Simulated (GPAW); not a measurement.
# In chain with a Pt atom bridging one bond: current against bias, fitted and tested on a withheld row

System: In chain with a Pt atom bridging one bond, 10 In and 1 Pt in the cell. Cell as run: a = 9.000, b = 9.000, c = 29.700 Å, angles 90.0, 90.0, 90.0°, 11 atoms. From the study “An In chain with a Pt atom bridging one bond: transmission at several levels”.

Method: GPAW LCAO, PAW setups; Landauer transmission from Green's functions with principal layers (ASE), zero bias; GPAW LCAO, PAW setups; Landauer transmission from Green's functions with principal layers (ASE), zero bias (GPAW 26.7.0). Settings shared by all rows: DZP basis, PBE, grid spacing 0.2 Å, smearing width 0.1 eV, energies (-2, 2, 0.05) eV, broadening 0.0001 eV, 1×1×3 SCF mesh, 13 k-points along the leads, period 8.85 Å, temperature 300 K. The geometry was built from estimated bond lengths and not relaxed, so the numbers describe this model structure. The run had no spin polarisation, so a magnetic state, which chains and small molecules with open shells often have, wasn't tested. Spin-orbit coupling is left out, which matters for the heavy atoms here. The currents use the zero-bias T(E) throughout, which holds only while the bias is small against the distance to the nearest feature.

Current through one cell, from the zero-bias transmission. not self-consistent under bias; the bias window is split evenly.

Computed values, one withheld:

| bias (V) | current (μA) |
| --- | --- |
| 0.1 | 8.8 |
| 0.2 | 17.4 |
| 0.5 | 41.9 |
| 1 | 78.5 |
| 1.5 | ? |
| 2 | 157.2 |

What current should the row at bias = 1.5 V hold? Fit a suitable law to the other rows.

**Law.** With a transmission fixed at zero bias and a window split evenly, the current is odd in the bias: the first term is the conductance and the next ones follow the change of the transmission across the window. In symbols, I = c1 V + c3 V³ + c5 V⁵, with current in μA.

**Fit.** Least squares on 5 rows gives c1 = 86.466, c3 = -9.9934 and c5 = 2.0068.

| bias (V) | computed | fit | computed − fit |
| --- | --- | --- | --- |
| 0.1 | 8.8 | 8.64 | 0.16 |
| 0.2 | 17.4 | 17.21 | 0.19 |
| 0.5 | 41.9 | 42.05 | -0.15 |
| 1 | 78.5 | 78.48 | 0.02 |
| 2 | 157.2 | 157.20 | 0.00 |

In this fit the linear term is a conductance of 1.12 G₀ (G₀ = 77.48 μS).

**Prediction.** At bias = 1.5 V the law predicts 111.21 μA. The computed value is 115.6 μA, 4.39 above the prediction (3.9 % of it). The row lies between fitted rows, so this is an interpolation. The miss is 34 times the rms residual of the fit, 0.13.

So the prediction fails: the law follows the fitted rows but not this one.

Measured cost: 44 s on 1 thread of Arm Neoverse V2, shared host (GPAW, transmission, PBE, LCAO, In10Pt, 11 atoms, k-mesh 1×1×3, basis dzp, transverse mesh 1×1).

[Hosts, paths, dates, database ids (printed as entryN), source tags and the programs' standing remarks are cut or masked in the printed files.]
